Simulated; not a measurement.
In doubt: masses and optical values from hybrid runs of this build are listed as unsure (in some of the runs), which bears on the screening that GW takes from such a start.

Two G0W0 runs on P (puckered monolayer).

The cell holds 4 atoms: 4 P. Its edges and angles: a = 4.444 Å, b = 3.283 Å, c = 27.400 Å, α = 90.0°, β = 90.0°, γ = 90.0°. Vacuum lies along c.

```
P
1.0
     4.44437    0.00000    0.00000
     0.00000    3.28270    0.00000
     0.00000    0.00000   27.40000
P
4
Direct
  0.08287 0.00000 0.53856
  0.41713 0.50000 0.53856
  0.58287 0.50000 0.46144
  0.91713 0.00000 0.46144
```

The structure was relaxed with PBEsol. The runs that relaxed it are not among those shown. PAW set soft_2, made with PBE.

The first (start PBEsol, 4×4×1 mesh, 486 empty bands, screening to 66 eV; 1 × NVIDIA H100 80GB HBM3 (shared by 6 runs) with 2 threads of AMD EPYC 7R13 (Zen 3), shared host) gave, on its mesh: starting gap 0.71 eV, G0W0 gap 1.29 eV, mean of 1 + 4πα/V (set by the cell height) 4.65, 12 s.

The second gave: starting gap 1.41 eV, G0W0 gap 2.06 eV, mean of 1 + 4πα/V (set by the cell height) 2.32, 3.1 min.

**Question.** What was changed in the input? Choose among start, files, mesh, bands and cutoff, frequency model or another key.

Changed: start from PBEsol to HSE06 and mesh from 4×4×1 to 6×8×1. A jump of this size in the start, with ε∞ moving the other way, marks another functional. Other changes could give like numbers; this is the one that was made.

Limits: not at the basis limit; coarse mesh for a sheet.

[Paths, hosts, dates, memory and timing lines, banners, echoed tables and standing remarks are left out of the program output.]

[Logs are printed without paths, hosts, clocks, repeated set-up lines and the standing remarks that a program may print on its own settings, such as how far it seeks lower states.]

[Runs of the session that timed out or met a known fault of the program may be left out.]

[Cells called generated may have been cut or substituted from an entry of the Crystallography Open Database or the Materials Project.]

[Hosts, paths, dates, database ids (printed as entryN), source tags and the programs' standing remarks are cut or masked in the printed files.]
